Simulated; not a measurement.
# Scatterers in a linear Rh chain, part 4 of 6

Aim: how strongly do single defects scatter electrons in this chain?

DFT PBE, plane waves, PAW; relaxation of a chain's period (the session's first sound run).

So far, conductance of the junction (G₀): step 5 (transmission between the leads, 14 atoms, defect SS set …) 2.35.

## Step 7: Relaxation of the scattering region, 12 atoms, defect one Rh replaced by Ba

This step: DFT PBE, plane waves, PAW; relaxation of a junction in a chain, ends held.

System of this step: linear Rh chain, one Rh replaced by Ba. The cell holds 12 atoms: 11 Rh and 1 Ba. Its edges and angles: a = 7.500 Å, b = 7.500 Å, c = 28.243 Å, α = 90.0°, β = 90.0°, γ = 90.0°. Regions: held atoms, 7 atoms (7 Rh); free atoms, 5 atoms (4 Rh and 1 Ba). Vacuum lies along a and b. The structure's axis is c.

5 atoms at the defect are free to relax, while 7 stay where the perfect chain has them, so that the ends still repeat as a lead.

Input file input.yaml:

```yaml
crystal:
  lattice:
    - [7.5, 0.0, 0.0]
    - [0.0, 7.5, 0.0]
    - [0.0, 0.0, 28.2434921833]
  atoms:
    - { symbol: Rh, position: [0.5, 0.5, 0.0], spin: 0.36 }
    - { symbol: Rh, position: [0.5, 0.5, 0.079456334], spin: 0.36 }
    - { symbol: Rh, position: [0.5, 0.5, 0.158912668], spin: 0.36 }
    - { symbol: Rh, position: [0.5, 0.5, 0.238369002], spin: 0.36 }
    - { symbol: Rh, position: [0.5, 0.5, 0.317825336], spin: 0.36 }
    - { symbol: Rh, position: [0.5, 0.5, 0.39728167], spin: 0.36 }
    - { symbol: Ba, position: [0.5, 0.5, 0.5] }
    - { symbol: Rh, position: [0.5, 0.5, 0.60271833], spin: 0.36 }
    - { symbol: Rh, position: [0.5, 0.5, 0.682174664], spin: 0.36 }
    - { symbol: Rh, position: [0.5, 0.5, 0.761630998], spin: 0.36 }
    - { symbol: Rh, position: [0.5, 0.5, 0.841087332], spin: 0.36 }
    - { symbol: Rh, position: [0.5, 0.5, 0.920543666], spin: 0.36 }
magnetization:
  spin_polarized: true
kpoints:
  mp_grid: { grid: [1, 1, 3] }
scf:
  occupations: { method: fermi_dirac, width: 0.05 }
hamiltonian:
  xc: pbe
relax:
  constraints: [{ sites: [0, 1, 2, 3, 9, 10, 11] }]
  f_tol: 0.03
  max_steps: 40
```

The run is started by

```bash
> dft run input.yaml --threads 4 --pin off --max-ram 8192MiB --backend cpu --events-out ev --progress --plain --runs-dir out
```

Numbers of over 12 decimals in the logs are rounded to 6 here.

The program printed:

```text
[...]
Crystal: 12 atoms, lattice volume = 1588.696 Å³
Basis set: ecut = 420 eV, 31079 PW (Γ), exchange–correlation on 108×108×384 points (8 copies of the dense FFT grid, shifted against one another)
Bands: 121, of which v1, the nominal top of the filled ones, is band 99 counted from 1 (98 counted from 0)
Symmetry: 16 space group operations
[...]
k-points: 2 of 3
[...]
Starting moments: Σ|m| = 3.96 μB on 11 of 12 sites
[...]
SCF iter   1: F=—  HF=-76345.659359 eV  |F-HF|=—  |Δ(HF+E_count)|=         —  Δρ=1.71e-2 (↑1.71e-2 ↓1.13e-2)  dr2=6.63e0  dr2_m=2.65e-1  M=4.598 μB ∫|m|=4.651 μB  β_m=0.30  ethr=3.10e-3  ⟨swp⟩=7.5  Hψ=2010  notcnv=0  defer=2
[...]
SCF iter  28: F=-76346.072700 eV  HF=-76346.072705 eV  |F-HF|=4.78e-6  |Δ(HF+E_count)|=   1.80e-6  Δρ=9.38e-6 (↑2.51e-6 ↓9.38e-6)  dr2=5.28e-6  dr2_m=3.57e-7  M=4.704 μB ∫|m|=5.034 μB  ethr=1.35e-9  ⟨swp⟩=4.2  Hψ=1324  notcnv=0
SCF 1 converged in 28 iterations: F = -76346.072700 eV  dr2 = 5.28e-6
[...]
relax step   1: F+E_penalty+E_count = -76346.07270011 eV  Δ(F+E_penalty+E_count) = +0.000e0 eV  max|allowed force component| = 1.193e0 eV/Å  Δτ_max = 0.0000 Å  (28 SCF iters, dr2 threshold 2.25e-5 eV, accepted)
[...]
SCF iter  14: F=-76346.183133 eV  HF=-76346.183138 eV  |F-HF|=4.37e-6  |Δ(HF+E_count)|=   2.38e-5  Δρ=2.42e-5 (↑2.79e-6 ↓2.42e-5)  dr2=7.36e-6  dr2_m=2.26e-6  M=4.802 μB ∫|m|=5.202 μB  ethr=1.24e-8  ⟨swp⟩=2.2  Hψ=1557  notcnv=0
SCF 2 converged in 14 iterations: F = -76346.183133 eV  dr2 = 7.36e-6
relax step   2: F+E_penalty+E_count = -76346.18313333 eV  Δ(F+E_penalty+E_count) = -1.104e-1 eV  max|allowed force component| = 6.356e-1 eV/Å  Δτ_max = 0.0577 Å  (14 SCF iters, dr2 threshold 8.90e-5 eV, accepted)
[...]
SCF iter   1: F=—  HF=-76346.318690 eV  |F-HF|=—  |Δ(HF+E_count)|=         —  Δρ=2.86e-3 (↑2.86e-3 ↓2.84e-3)  dr2=1.19e0  dr2_m=1.28e-2  M=4.791 μB ∫|m|=5.172 μB  β_m=0.30  ethr=4.98e-4  ⟨swp⟩=1.5  Hψ=1597  notcnv=0  defer=16
eigensolver tolerance schedule calibrated: the retry pair's looser diagonalisation under-reported the residual by θ = 0.17 (0.22/decade); ethr = c·dr2/N_el runs at the constant in force after the calibration composes with the one it found (an armed cap, an earlier calibration), c = 2.1e-2
[...]
SCF iter   2: F=—  HF=-76346.263258 eV  |F-HF|=—  |Δ(HF+E_count)|=   5.54e-2  Δρ=1.73e-3 (↑1.73e-3 ↓1.66e-3)  dr2=3.93e-1  dr2_m=5.46e-3  M=4.833 μB ∫|m|=5.230 μB  β_m=0.44  ethr=1.26e-4  ⟨swp⟩=2.2  Hψ=555  notcnv=0  defer=16
[...]
SCF iter  13: F=-76346.251592 eV  HF=-76346.251594 eV  |F-HF|=1.65e-6  |Δ(HF+E_count)|=   6.04e-7  Δρ=6.04e-6 (↑1.34e-6 ↓6.04e-6)  dr2=1.84e-6  dr2_m=1.38e-7  M=5.078 μB ∫|m|=5.590 μB  ethr=2.68e-9  ⟨swp⟩=3.5  Hψ=1370  notcnv=0
SCF 3 converged in 13 iterations: F = -76346.251592 eV  dr2 = 1.84e-6
relax step   3: F+E_penalty+E_count = -76346.25159237 eV  Δ(F+E_penalty+E_count) = -6.846e-2 eV  max|allowed force component| = 1.934e-1 eV/Å  Δτ_max = 0.1038 Å  (13 SCF iters, dr2 threshold 2.52e-5 eV, accepted)
[...]
relax step   4: F+E_penalty+E_count = -76346.26062265 eV  Δ(F+E_penalty+E_count) = -9.030e-3 eV  max|allowed force component| = 3.001e-2 eV/Å  Δτ_max = 0.0425 Å  (11 SCF iters, dr2 threshold 3.46e-6 eV, accepted)
SCF iter   1: F=—  HF=-76346.262351 eV  |F-HF|=—  |Δ(HF+E_count)|=         —  Δρ=2.11e-4 (↑2.11e-4 ↓1.73e-4)  dr2=4.56e-3  dr2_m=1.70e-4  M=5.234 μB ∫|m|=5.784 μB  β_m=0.65  ethr=3.71e-5  ⟨swp⟩=4.5  Hψ=961  notcnv=0  defer=16
[...]
SCF iter  13: F=-76346.260888 eV  HF=-76346.260888 eV  |F-HF|=1.36e-8  |Δ(HF+E_count)|=  8.00e-10  Δρ=5.72e-7 (↑1.05e-7 ↓5.72e-7)  dr2=1.50e-8  dr2_m=1.38e-9  M=5.263 μB ∫|m|=5.822 μB  ethr=1.10e-11  ⟨swp⟩=2.5  Hψ=1270  notcnv=0
SCF 5 converged in 13 iterations: F = -76346.260888 eV  dr2 = 1.50e-8
relax step   5: F+E_penalty+E_count = -76346.26088823 eV  Δ(F+E_penalty+E_count) = -2.656e-4 eV  max|allowed force component| = 2.274e-3 eV/Å  Δτ_max = 0.0088 Å  (13 SCF iters, accepted)
SCF converged after 13 iterations
Magnetization: 5.2628 μB (101.1314 up, 95.8686 down)
Absolute magnetization: 5.7803 μB (∫|ρ↑−ρ↓|, with the PAW one-centre terms)
[...]
Per-site moments (μB) at R_I (Å): [(0.522569, 0.925701), (0.218661, 0.925701), (-0.031832, 0.925701), (0.229257, 0.925701), (0.680659, 0.934364), (0.612030, 1.004829), (0.011339, 1.108924), (0.612030, 1.004829), (0.680659, 0.934364), (0.229257, 0.925701), (-0.031832, 0.925701), (0.218661, 0.925701)]
Free energy (F): -76346.260888 eV
[...]
Internal energy: -76345.980016 eV  (E = F + TS)
E sigma→0 (E₀):  -76346.120452 eV
Entropy (-TS):   -0.280872 eV (-23.406 meV/atom)
Fermi energy:    -1.978636 eV
[...]
--- Forces (eV/Å), atoms counted from 1 ---
  atom   1  Rh     0.00000000     0.00000000     0.00000000
  atom   2  Rh     0.00000000     0.00000000    -0.01545662
  atom   3  Rh     0.00000000     0.00000000     0.44144077
  atom   4  Rh     0.00000000     0.00000000     0.46498119
  atom   5  Rh    -0.00000000     0.00000000     0.00073864
  atom   6  Rh     0.00000000     0.00000000     0.00227393
  atom   7  Ba     0.00000000     0.00000000     0.00000000
  atom   8  Rh     0.00000000     0.00000000    -0.00227393
  atom   9  Rh    -0.00000000     0.00000000    -0.00073864
  atom  10  Rh     0.00000000     0.00000000    -0.46498119
  atom  11  Rh     0.00000000     0.00000000    -0.44144077
  atom  12  Rh     0.00000000     0.00000000     0.01545662
  max |Σ_I F_I| component: 6.77e-17 eV/Å
--- Relaxed structure (5 steps of the walk, 5 accepted, 0 SCFs on fresh bases) ---
  F+E_penalty+E_count = -76346.26088823 eV   max|allowed force component| = 2.274e-3 eV/Å
  atoms:
    - { symbol: Rh, position: [0.5, 0.5, 0.0] }
    - { symbol: Rh, position: [0.5, 0.5, 0.079456334] }
    - { symbol: Rh, position: [0.5, 0.5, 0.158912668] }
    - { symbol: Rh, position: [0.5, 0.5, 0.238369] }
    - { symbol: Rh, position: [0.5, 0.5, 0.318569] }
    - { symbol: Rh, position: [0.5, 0.5, 0.404817] }
    - { symbol: Ba, position: [0.5, 0.5, 0.5] }
    - { symbol: Rh, position: [0.5, 0.5, 0.595183] }
    - { symbol: Rh, position: [0.5, 0.5, 0.681431] }
    - { symbol: Rh, position: [0.5, 0.5, 0.761630998] }
    - { symbol: Rh, position: [0.5, 0.5, 0.841087332] }
    - { symbol: Rh, position: [0.5, 0.5, 0.920544] }
```

Elapsed: 2 min, on 4 threads of Intel Xeon Platinum 8259CL at 2.50GHz (Skylake/Cascade Lake), shared host; peak memory 3.4 GiB; 7.5 min of CPU time.

The steps of the relaxation:

| step | energy less that of the first step (eV) | largest force component (eV/Å) |
| --- | --- | --- |
| 1 | 0.0000 | 1.1932 |
| 2 | -0.1104 | 0.6356 |
| 3 | -0.1789 | 0.1934 |
| 4 | -0.1879 | 0.0300 |
| 5 | -0.1882 | 0.0023 |

Forces are held to the 16 operations that the run works with; a distortion that breaks them can't arise in this run.

The atoms that moved most (Å):

| atom | dx | dy | dz | length |
| --- | --- | --- | --- | --- |
| Rh8 | 0.000 | 0.000 | -0.213 | 0.213 |
| Rh6 | 0.000 | 0.000 | 0.213 | 0.213 |
| Rh5 | 0.000 | 0.000 | 0.021 | 0.021 |
| Rh9 | 0.000 | 0.000 | -0.021 | 0.021 |

This step gave:

```
energy at zero smearing : -76346.1205 eV
total moment            : 5.263 μB
absolute moment         : 5.780 μB
```

Site moment by atom:

| atom | site moment (μB) |
| --- | --- |
| Rh1 | 0.523 |
| Rh2 | 0.219 |
| Rh3 | -0.032 |
| Rh4 | 0.229 |
| Rh5 | 0.681 |
| Rh6 | 0.612 |
| Ba7 | 0.011 |
| Rh8 | 0.612 |
| Rh9 | 0.681 |
| Rh10 | 0.229 |
| Rh11 | -0.032 |
| Rh12 | 0.219 |

The largest force component on a free atom ends at 0.002 eV/Å, under the limit of 0.03. Ba ends nearest to Rh at 2.69 Å and Rh at 2.69 Å.

## Step 8: The open system, 12 atoms, defect one Rh replaced by Ba

This step: DFT PBE, plane waves, PAW; transmission of a junction in a chain.

The transmission is computed for this geometry in the same way.

Input file input.yaml:

```yaml
crystal:
  lattice:
    - [7.5, 0.0, 0.0]
    - [0.0, 7.5, 0.0]
    - [0.0, 0.0, 28.2434921833]
  atoms:
    - { symbol: Rh, position: [0.5, 0.5, 0.0], spin: 0.36 }
    - { symbol: Rh, position: [0.5, 0.5, 0.079456334], spin: 0.36 }
    - { symbol: Rh, position: [0.5, 0.5, 0.158912668], spin: 0.36 }
    - { symbol: Rh, position: [0.5, 0.5, 0.238369002], spin: 0.36 }
    - { symbol: Rh, position: [0.5, 0.5, 0.3185688796], spin: 0.68 }
    - { symbol: Rh, position: [0.5, 0.5, 0.4048170112], spin: 0.61 }
    - { symbol: Ba, position: [0.5, 0.5, 0.5] }
    - { symbol: Rh, position: [0.5, 0.5, 0.5951829888], spin: 0.61 }
    - { symbol: Rh, position: [0.5, 0.5, 0.6814311204], spin: 0.68 }
    - { symbol: Rh, position: [0.5, 0.5, 0.761630998], spin: 0.36 }
    - { symbol: Rh, position: [0.5, 0.5, 0.841087332], spin: 0.36 }
    - { symbol: Rh, position: [0.5, 0.5, 0.920543666], spin: 0.36 }
magnetization:
  spin_polarized: true
kpoints:
  mp_grid: { grid: [1, 1, 5] }
scf:
  occupations: { method: fermi_dirac, width: 0.05 }
hamiltonian:
  xc: pbe
output:
  transmission:
    e_range: [-2, 2]
    de: 0.035
    kmesh: [1, 1]
    reduced_basis: true
    leads: [[11, 0]]
  dos: { projected: true, e_range: [-4, 3] }
  write_potential: true
  write_density: true
  volumetric_format: npy
```

The program printed:

```text
[...]
Crystal: 12 atoms, lattice volume = 1588.696 Å³
Basis set: ecut = 420 eV, 31079 PW (Γ)
Bands: 122, of which v1, the nominal top of the filled ones, is band 99 counted from 1 (98 counted from 0)
Symmetry: 16 space group operations
[...]
k-points: 3 of 5
[...]
Starting moments: Σ|m| = 5.1 μB on 11 of 12 sites
[...]
SCF iter   1: F=—  HF=-76346.127801 eV  |F-HF|=—  |Δ(HF+E_count)|=         —  Δρ=1.68e-2 (↑1.68e-2 ↓1.18e-2)  dr2=7.25e0  dr2_m=5.20e-1  M=6.476 μB ∫|m|=6.604 μB  β_m=0.30  ethr=3.10e-3  ⟨swp⟩=7.3  Hψ=3124  notcnv=0  defer=7
[...]
SCF iter  40: F=-76346.260333 eV  HF=-76346.260333 eV  |F-HF|=1.20e-8  |Δ(HF+E_count)|=   1.14e-8  Δρ=8.35e-7 (↑3.36e-7 ↓8.35e-7)  dr2=1.76e-8  dr2_m=2.45e-9  M=5.249 μB ∫|m|=5.819 μB  ethr=5.22e-12  ⟨swp⟩=13.3  Hψ=3266  notcnv=0
SCF 1 converged in 40 iterations: F = -76346.260333 eV  dr2 = 1.76e-8
[...]
transmission: 70 of 420 steps passed
transmission: 105 of 420 steps passed
[...]
transmission: 420 of 420 steps passed
Starting moments: Σ|m| = 22 μB on 11 of 12 sites
SCF iter   1: F=—  HF=-76345.638117 eV  |F-HF|=—  |Δ(HF+E_count)|=         —  Δρ=3.11e-2 (↑3.11e-2 ↓2.98e-2)  dr2=3.34e1  dr2_m=1.00e1  M=11.072 μB ∫|m|=11.235 μB  β_m=0.30  ethr=3.10e-3  ⟨swp⟩=8.2  Hψ=3647  notcnv=0  defer=1
[...]
SCF iter   9: F=—  HF=-76346.148402 eV  |F-HF|=—  |Δ(HF+E_count)|=   6.52e-2  Δρ=4.79e-3 (↑3.94e-3 ↓4.79e-3)  dr2=1.93e-1  dr2_m=2.67e-1  M=6.385 μB ∫|m|=6.663 μB  β_m=0.30  ethr=1.76e-5  ⟨swp⟩=2.0  Hψ=1302  notcnv=0  defer=30
[...]
spin-set hold released at iteration 9 (site moments contracting): the magnetisation degrees of freedom join the quasi-Newton model from the next iteration; the mixer history was flushed
SCF iter  10: F=—  HF=-76346.190645 eV  |F-HF|=—  |Δ(HF+E_count)|=   4.22e-2  Δρ=4.47e-3 (↑3.04e-3 ↓4.47e-3)  dr2=4.54e-1  dr2_m=1.87e-1  M=6.219 μB ∫|m|=6.556 μB  β_m=0.65  ethr=1.76e-5  ⟨swp⟩=2.3  Hψ=834  notcnv=0  defer=25
[...]
SCF iter  37: F=-76346.260333 eV  HF=-76346.260333 eV  |F-HF|=8.59e-9  |Δ(HF+E_count)|=  6.40e-10  Δρ=4.12e-7 (↑1.64e-7 ↓4.12e-7)  dr2=1.06e-8  dr2_m=5.58e-10  M=5.249 μB ∫|m|=5.819 μB  ethr=5.08e-11  ⟨swp⟩=2.0  Hψ=1554  notcnv=0
SCF 2 converged in 37 iterations: F = -76346.260333 eV  dr2 = 1.06e-8
[...]
SCF converged after 40 iterations
Magnetization: 5.2490 μB (101.1245 up, 95.8755 down)
Absolute magnetization: 5.7773 μB (∫|ρ↑−ρ↓|, with the PAW one-centre terms)
[...]
Per-site moments (μB) at R_I (Å): [(0.522002, 0.925701), (0.217384, 0.925701), (-0.034780, 0.925701), (0.231176, 0.925701), (0.684333, 0.934364), (0.610396, 1.004829), (0.011699, 1.108924), (0.610396, 1.004829), (0.684333, 0.934364), (0.231176, 0.925701), (-0.034780, 0.925701), (0.217384, 0.925701)]
Free energy (F): -76346.260333 eV
[...]
Internal energy: -76345.976386 eV  (E = F + TS)
E sigma→0 (E₀):  -76346.118360 eV
Entropy (-TS):   -0.283948 eV (-23.662 meV/atom)
Fermi energy:    -1.977175 eV
[...]
--- Band table (eV; the first three rows and the last of 6) ---
  k-point 0 ↑: bands = [... 95 lower, -2.2928, -2.2775, -2.2690, -2.2334, -2.2076, -2.2002, -1.9814, -1.4990, ... 19 higher]
  k-point 1 ↑: bands = [... 95 lower, -2.2837, -2.2837, -2.2695, -2.2076, -2.2000, -2.1327, -1.9439, -1.5285, ... 19 higher]
  k-point 2 ↑: bands = [... 95 lower, -2.2702, -2.2076, -2.2054, -2.2054, -2.1998, -2.0321, -1.8635, -1.7138, ... 19 higher]
  k-point 2 ↓: bands = [... 95 lower, -1.9685, -1.9379, -1.9092, -1.8108, -1.7824, -1.7824, -1.6106, -1.5232, ... 19 higher]
--- Transmission ---
  basis      : 497 plane waves across, 35 finite elements along
  points     : 1, standing for a mesh of 1 x 1
[...]
filled         : 10.1 meV under the level at which it is neutral
    channels       : 4.000000e0 up, 6.000000e0 down
[...]
junction   : crystal 0 to crystal 0, 0.42 to 26.42 Å
    transmission   : 1.000269e0 up, 1.432880e0 down
[...]
conductance    : 1.7535e14 S/m² at 300 K (1.7913e14 on every other energy)
[...]
resistance     : 4.2319e-3 Ω µm² beyond half of each lead's own
```

It took 3.5 min on 4 threads; peak memory 3.7 GiB.

Numbers from this step:

```yaml
energy_at_zero_smearing: -76346.1184 eV
total_moment: 5.249 μB
absolute_moment: 5.777 μB
transmission_at_the_energy_nearest_the_fermi_level_spin_up: 1.000
transmission_at_the_energy_nearest_the_fermi_level_spin_down: 1.433
step_of_the_lead_s_hamiltonian: 124.2 meV
conductance_of_the_junction: 1.273 G₀
```

Transmission against energy, zero at the Fermi level:

| energy (eV) | spin up | spin down |
| --- | --- | --- |
| -2.000 | 0.711 | 0.499 |
| -1.895 | 0.844 | 0.577 |
| -1.790 | 0.987 | 0.676 |
| -1.685 | 1.12 | 0.801 |
| -1.615 | 1.19 | 0.897 |
| -1.510 | 1.26 | 1.06 |
| -1.405 | 1.29 | 1.21 |
| -1.300 | 1.29 | 1.34 |
| -1.195 | 1.28 | 1.42 |
| -1.090 | 1.27 | 1.44 |
| -0.985 | 1.31 | 1.41 |
| -0.915 | 1.42 | 1.35 |
| -0.810 | 1.44 | 1.26 |
| -0.705 | 1.41 | 1.17 |
| -0.600 | 1.44 | 1.11 |
| -0.495 | 1.59 | 1.12 |
| -0.390 | 1.39 | 1.19 |
| -0.285 | 1.28 | 1.28 |
| -0.215 | 1.19 | 1.34 |
| -0.110 | 1.08 | 1.48 |
| -0.005 | 1.00 | 1.43 |
| 0.065 | 0.964 | 2.08 |
| 0.100 | 0.950 | 1.44 |
| 0.205 | 0.925 | 1.45 |
| 0.310 | 0.915 | 1.46 |
| 0.415 | 0.914 | 1.45 |
| 0.485 | 0.917 | 1.42 |
| 0.590 | 0.922 | 1.36 |
| 0.695 | 0.929 | 1.27 |
| 0.800 | 0.937 | 1.17 |
| 0.905 | 0.949 | 1.07 |
| 1.010 | 0.985 | 1.00 |
| 1.045 | 0.996 | 0.983 |
| 1.115 | 0.897 | 0.958 |
| 1.185 | 0.903 | 0.942 |
| 1.290 | 0.913 | 0.929 |
| 1.395 | 0.925 | 0.926 |
| 1.500 | 0.940 | 0.929 |
| 1.605 | 0.958 | 0.940 |
| 1.710 | 0.977 | 0.958 |
| 1.815 | 0.995 | 0.977 |
| 1.885 | 1.000 | 0.989 |

The open channels of the lead by energy, zero at the Fermi level:

| energy (eV) | spin up | spin down |
| --- | --- | --- |
| -2.00 | 3 | 3 |
| -1.90 | 3 | 3 |
| -1.79 | 3 | 3 |
| -1.69 | 3 | 3 |
| -1.58 | 5 | 3 |
| -1.48 | 5 | 3 |
| -1.37 | 5 | 3 |
| -1.23 | 5 | 5 |
| -1.12 | 6 | 5 |
| -1.02 | 6 | 5 |
| -0.92 | 6 | 6 |
| -0.81 | 6 | 6 |
| -0.70 | 6 | 6 |
| -0.60 | 6 | 6 |
| -0.49 | 6 | 6 |
| -0.39 | 6 | 6 |
| -0.28 | 4 | 6 |
| -0.18 | 4 | 6 |
| -0.07 | 4 | 6 |
| -0.01 | 4 | 6 |
| 0.07 | 4 | 6 |
| 0.17 | 4 | 4 |
| 0.28 | 4 | 4 |
| 0.38 | 4 | 4 |
| 0.48 | 4 | 4 |
| 0.59 | 4 | 4 |
| 0.69 | 4 | 4 |
| 0.80 | 4 | 4 |
| 0.91 | 4 | 4 |
| 1.01 | 3 | 4 |
| 1.11 | 1 | 4 |
| 1.22 | 1 | 4 |
| 1.36 | 1 | 3 |
| 1.47 | 1 | 3 |
| 1.57 | 1 | 1 |
| 1.68 | 1 | 1 |
| 1.78 | 1 | 1 |
| 1.89 | 1 | 1 |
| 1.99 | 1 | 1 |

Projected DOS an atom over height of the atomic layer and energy from the Fermi level. Layers: Rh Rh Rh Rh Rh Rh Ba Rh Rh Rh Rh Rh (hydrogen named only where alone); broadened by a Gaussian of 0.15 eV, since few k-points sample the long cell.

Values in states/eV, 22 rows by 12 columns, each cell a mean:
```
1.04 0.81 0.76 0.49 0.34 0.24 0.23 0.24 0.34 0.49 0.76 0.81
2.40 2.04 1.83 1.09 0.72 0.30 0.31 0.30 0.72 1.09 1.83 2.04
1.51 1.58 1.77 1.49 1.11 0.40 0.26 0.40 1.11 1.49 1.77 1.58
0.45 1.14 1.72 2.17 1.65 0.74 0.25 0.74 1.65 2.17 1.72 1.14
0.88 1.20 1.30 1.80 1.73 1.10 0.35 1.10 1.73 1.80 1.30 1.20
2.51 1.86 1.37 1.85 2.73 2.77 0.37 2.77 2.73 1.85 1.37 1.86
3.32 3.38 3.55 2.87 3.36 4.46 0.50 4.46 3.36 2.87 3.55 3.38
2.97 3.89 4.22 3.19 4.08 5.65 0.53 5.65 4.08 3.19 4.22 3.89
3.18 3.64 3.48 2.98 4.80 5.95 0.41 5.95 4.80 2.98 3.48 3.64
3.70 4.02 3.76 4.01 4.11 5.27 0.25 5.27 4.11 4.01 3.76 4.02
4.09 3.56 4.17 4.33 3.07 3.69 0.09 3.69 3.07 4.33 4.17 3.56
3.73 2.82 2.72 3.61 2.71 2.80 0.04 2.80 2.71 3.61 2.72 2.82
1.62 1.80 0.80 1.80 1.20 2.34 0.04 2.34 1.20 1.80 0.80 1.80
0.70 1.01 0.65 0.96 0.88 2.16 0.04 2.16 0.88 0.96 0.65 1.01
0.95 0.30 0.95 0.33 1.06 1.28 0.02 1.28 1.06 0.33 0.95 0.30
0.92 0.47 1.06 0.36 1.35 1.01 0.02 1.01 1.35 0.36 1.06 0.47
0.64 1.12 1.00 0.58 1.65 0.96 0.04 0.96 1.65 0.58 1.00 1.12
0.77 1.07 0.71 0.72 1.34 0.61 0.02 0.61 1.34 0.72 0.71 1.07
1.29 0.69 0.32 1.19 0.98 0.22 0.01 0.22 0.98 1.19 0.32 0.69
1.12 1.04 0.96 1.62 1.47 0.37 0.02 0.37 1.47 1.62 0.96 1.04
0.86 1.67 2.31 2.12 1.35 0.34 0.02 0.34 1.35 2.12 2.31 1.67
2.41 2.51 2.42 1.74 0.68 0.11 0.00 0.11 0.68 1.74 2.42 2.51
```
Columns: height of the atomic layer (Å) from 0 to 26.0 (not evenly spaced); rows upwards: energy from the Fermi level (eV) from -3.98 to 1.47.

The conductance is 1.27 G₀, with 4 spin-up and 6 spin-down channels open in the lead. The lead's Hamiltonian steps by 124.2 meV, which the program calls too much for a lead. The largest term of the program's error estimate is 20 %.

(Continued in part 5 of 6.)

[Logs are printed without paths, hosts, clocks, repeated set-up lines and the standing remarks that a program may print on its own settings, such as how far it seeks lower states.]

[Hosts, paths, dates, database ids (printed as entryN), source tags and the programs' standing remarks are cut or masked in the printed files.]
